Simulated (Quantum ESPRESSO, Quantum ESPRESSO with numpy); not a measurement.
# Strain and the band edges of Rb3TeBr (invented, antiperovskite type), part 2 of 2

What does a small strain do to the gap and valleys of Rb3TeBr (invented, antiperovskite type)? The cell was relaxed beforehand at this level; its volume lies 20.5 % under that of the starting entry.

Quantum ESPRESSO 7.5; DFT PBE, scalar-relativistic, plane waves, GBRV ultrasoft pseudopotentials.

So far. Step 10 (Ground state of the strained cell: along z, -1 %): The run ends at a pressure of 0.08 GPa. Step 12 (Ground state of the strained cell: shear along [111] …): The run ends at a pressure of 0.00 GPa.

## Step 14: Ground state of the strained cell: shear along [111], -1 %

The cell differs from the one that the last finished run ended in (α 88.8 → 91.1°, β 88.8 → 91.1°, γ 88.8 → 91.1°).

scf.in

```
 &control
    calculation='scf',
    prefix='x',
    outdir='./tmp',
    pseudo_dir='./pseudo',
    tprnfor=.true.,
    tstress=.true.,
 /
 &system
    ibrav=0,
    nat=5,
    ntyp=3,
    ecutwfc=40.0,
    ecutrho=240.0,
    occupations='fixed',
    nbnd=22,
 /
 &electrons
    conv_thr=1.0d-10,
    mixing_beta=0.7,
    electron_maxstep=100,
 /
ATOMIC_SPECIES
 Br     79.9040  Br.upf
 Te    127.6000  Te.upf
 Rb     85.4678  Rb.upf
CELL_PARAMETERS angstrom
     6.912070083   -0.069120701   -0.069120701
    -0.069120701    6.912070083   -0.069120701
    -0.069120701   -0.069120701    6.912070083
ATOMIC_POSITIONS crystal
 Br     0.000000000   0.000000000   0.000000000
 Te     0.500000000   0.500000000   0.500000000
 Rb     0.500000000   0.500000000   0.000000000
 Rb     0.500000000   0.000000000   0.500000000
 Rb     0.000000000   0.500000000   0.500000000
K_POINTS automatic
 4 4 4 0 0 0
```

The run is started by

```sh
> OMP_NUM_THREADS=1 mpirun -n 4 pw.x -nk 4 -in scf.in > scf.out
```

Wall time 31 s (4 MPI ranks of Intel Xeon Platinum 8488C (Sapphire Rapids), shared host); peak memory 0.25 GiB.

The run ends at a pressure of 0.00 GPa.

## Step 15: Strained cell: shear along [111], -1 %

bands.in

```
 &control
  verbosity = 'high'
    calculation='bands',
    prefix='x',
    outdir='./tmp',
    pseudo_dir='./pseudo',
 /
 &system
  nbnd = 29
    ibrav=0,
    nat=5,
    ntyp=3,
    ecutwfc=40.0,
    ecutrho=240.0,
    occupations='fixed',
 /
 &electrons
  diago_full_acc = .true.
  diago_thr_init = 1.0d-9
    conv_thr=1.0d-10,
    mixing_beta=0.7,
    electron_maxstep=100,
 /
ATOMIC_SPECIES
 Br     79.9040  Br.upf
 Te    127.6000  Te.upf
 Rb     85.4678  Rb.upf
CELL_PARAMETERS angstrom
     6.912070083   -0.069120701   -0.069120701
    -0.069120701    6.912070083   -0.069120701
    -0.069120701   -0.069120701    6.912070083
ATOMIC_POSITIONS crystal
 Br     0.000000000   0.000000000   0.000000000
 Te     0.500000000   0.500000000   0.500000000
 Rb     0.500000000   0.500000000   0.000000000
 Rb     0.500000000   0.000000000   0.500000000
 Rb     0.000000000   0.500000000   0.500000000
K_POINTS crystal
 2
   0.000000000  0.000000000  0.000000000 1
   0.000000000  0.000000000  0.000000000 1
```

The run is started by

```sh
> OMP_NUM_THREADS=1 mpirun -n 4 pw.x -nk 4 -in bands.in > bands.out
```

The job ended after 6.5 s (4 MPI ranks; peak memory 0.19 GiB).

From the highest filled level of the list; bands 1 to 20 are filled. Levels at the listed points:

```
k1  k2  k3  band 18 (eV)  band 19 (eV)  band 20 (eV)  band 21 (eV)  band 22 (eV)  band 23 (eV)
 0   0   0       -0.0157       -0.0157             0         1.561         3.466         3.466
 0   0   0       -0.0157       -0.0157             0         1.561         3.466         3.466
```

## Step 16: Deformation potentials

Levels of different cells share no zero. Differences between bands need none; single edges are taken against the potential at the nuclei and a deep semicore band.

This step: DFT PBE, scalar-relativistic, plane waves, GBRV ultrasoft pseudopotentials (Quantum ESPRESSO with numpy post-processing).

Numbers from this step:

* bulk modulus: 7.5 GPa
* conduction volume potential: 1.378 eV, from the deepest semicore band
* valence volume potential: 1.049 eV, from the deepest semicore band
* C11: 20.8 GPa
* C12: 0.8 GPa
* C44: 1.4 GPa
* shear deformation potential b: -1.036 eV (Bir-Pikus, valence band at Γ)
* shear deformation potential d: -0.284 eV (Bir-Pikus, valence band at Γ)
* effective acoustic potentials: 1.38, 2.08 eV, electrons and holes, as the scattering model takes them: the volume part, with a shear part where a uniaxial potential or b and d were obtained; below cubic symmetry the r.m.s. over the strain directions that were run, each counted once
* volume deformation potential of the gap: 0.329 eV, dE_gap/dlnV
* pressure coefficient of the gap: -43.9 meV/GPa

Central differences at +-0.01; hydro per unit volume strain; trig: xy = yz = xz; mean over a degenerate set; potential at the nuclei: smooth potential under a Gaussian of 0.2 Å, mean over atoms; neither reference gives absolute potentials. Deformation, by row:

```
strain        band  point  kx (Å⁻¹)  ky (Å⁻¹)  kz (Å⁻¹)  dE/d(strain), from the electrostatic potential at the nuclei (eV)  the same from the deepest semicore band (eV)  lowest branch less the mean (eV)  highest branch less the mean (eV)
 hydro  conduction      Γ         0         0         0                                                              0.653                                         1.378                                 -                                  -
 hydro     valence      Γ         0         0         0                                                              0.325                                         1.049                                 0                                  0
    zz  conduction      Γ         0         0         0                                                              0.654                                         1.967                                 -                                  -
    zz     valence      Γ         0         0         0                                                              0.324                                         1.638                            -2.073                              1.036
  trig  conduction      Γ         0         0         0                                                              0.003                                         0.003                                 -                                  -
  trig     valence      Γ         0         0         0                                                             -0.002                                        -0.003                            -0.983                              0.492
```

One per cent more volume, by uniform scaling, moves the gap of 1.57 eV by +3 meV.

## Step 17: Results

```
bulk modulus                            : 7.5 GPa
conduction volume potential             : 1.378 eV, from the deepest semicore band
valence volume potential                : 1.049 eV, from the deepest semicore band
C11                                     : 20.8 GPa
C12                                     : 0.8 GPa
C44                                     : 1.4 GPa
shear deformation potential b           : -1.036 eV (Bir-Pikus, valence band at Γ)
shear deformation potential d           : -0.284 eV (Bir-Pikus, valence band at Γ)
effective acoustic potentials           : 1.38, 2.08 eV, electrons and holes, as the scattering model takes them: the volume part, with a shear part where a uniaxial potential or b and d were obtained; below cubic symmetry the r.m.s. over the strain directions that were run, each counted once
volume deformation potential of the gap : 0.329 eV, dE_gap/dlnV
pressure coefficient of the gap         : -43.9 meV/GPa
```

What this shows: The gap changes by 0.33 eV per unit of uniform volume strain, and by -44 meV per GPa of hydrostatic pressure. Uniform shrinking of the cell narrows the gap. Differences between bands need no reference. Shifts of a single edge depend on the reference, and neither one used here is absolute. Spin–orbit coupling is left out, which can shift and split bands of the heavier elements. The structure was built on a prototype and is not known to exist; its stability against other structures was not tested. A zone-centre mode is imaginary: this structure is unstable and would distort.

[Launcher and loader lines and one remark on files are left out of these logs.]

[Logs are printed without paths, hosts, clocks, repeated set-up lines and the standing remarks that a program may print on its own settings, such as how far it seeks lower states.]

[Hosts, paths, dates, database ids (printed as entryN), source tags and the programs' standing remarks are cut or masked in the printed files.]
